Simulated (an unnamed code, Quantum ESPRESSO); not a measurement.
## AlAs (zinc blende): bulk modulus from a few volumes

How stiff is zinc blende AlAs under hydrostatic load? Each row scales the relaxed cell evenly and relaxes the atoms. The phase is followed to these pressures whether or not it stays the stable one.

Calculated with Quantum ESPRESSO 7.5, LDA, GBRV 1.5 ultrasoft potentials, cutoff 680 eV, Fermi–Dirac smearing 0.02 eV, k-mesh 9×9×9, no spin polarisation, no spin-orbit coupling in one row; meshes follow the cell at fixed spacing.

Reference cell, relaxed at zero pressure with LDA (F-43m): a = 3.9852 Å, b = 3.9852 Å, c = 3.9852 Å, α = 60.00°, β = 60.00°, γ = 60.00°.

```csv
atom,x,y,z
As,0.7500,0.7500,0.7500
Al,0.0000,0.0000,0.0000
```

```csv
V (Å³/atom),V/V0,P (GPa),E − E0 (meV/atom)
21.0351,0.9400,5.342,21.4
21.4826,0.9600,3.371,9.2
21.9302,0.9800,1.597,2.2
22.8253,1.0200,−1.435,2.5
23.2728,1.0400,−2.726,8.3
```

V0 = 22.3777 Å³ an atom, where the residual pressure P0 is +0.002 GPa. **Question.** Fit the Birch–Murnaghan law and give the pressure and the energy at V = 23.7204 Å³ an atom, a row left out above.

With the Eulerian strain f = ½[(V0/V)^(2/3) − 1] and F = (P − P0)/[3f(1 + 2f)^(5/2)], the third-order law is the line F = B0 + (3/2) B0 (B′ − 4) f.

| f | F (GPa) |
| --- | --- |
| 0.02106 | 76.26 |
| 0.01379 | 76.06 |
| 0.00678 | 75.83 |
| −0.00656 | 75.49 |
| −0.01290 | 75.23 |

A straight line through the 5 rows: the means are 0.004434 for f and 75.774 for F, Σ(Δx)² = 0.0007908 and ΣΔxΔy = 0.02344, so the slope is 0.02344/0.0007908 = 29.64 and the intercept 75.774 − (29.64)(0.004434) = 75.643.

Hence B0 = 75.6 GPa and B′ = 4 + (29.6)/(1.5 × 75.6) = 4.26. For the withheld volume f = −0.01905, F = 75.08 GPa and P = −3.89 GPa, an extrapolation past the fitted rows. The run itself gives −3.89 GPa, so the estimate misses by 0.00 GPa, a rounding's worth.

Integrating the same law gives E − E0 = (9/2) B0 V0 f²[1 + (B′ − 4) f] + P0(V0 − V), with 1 GPa Å³ = 6.2415 meV: 17.2 meV an atom. The run itself gives 17.6 meV, so the estimate misses by 0.4 meV; the fitted rows themselves lie up to 0.5 meV off the law.

The same fit over all rows at other levels or in other programs gives B0 = 72 GPa with PBEsol (Quantum ESPRESSO, GBRV), 72 GPa with PBEsol (Quantum ESPRESSO, PseudoDojo) and 72 GPa with PBEsol (unnamed code).

Measured cost of this study's runs, whether or not they are used above (AlAs, 2 atoms), on shared hosts:

| program | run | level | k-mesh | cutoff | hardware | runs | wall time |
| --- | --- | --- | --- | --- | --- | --- | --- |
| unnamed code | cell relaxation | PBEsol | 9×9×9 | 600 eV | 8 threads of Arm Neoverse V2 | 1 | 2 s |
| unnamed code | relaxation of atoms and bands | PBEsol | 8×8×8 | 600 eV | 8 threads of Arm Neoverse V2 | 7 | 1.8 to 1.9 s each |

[Logs are printed without paths, hosts, clocks, repeated set-up lines and the standing remarks that a program may print on its own settings, such as how far it seeks lower states.]
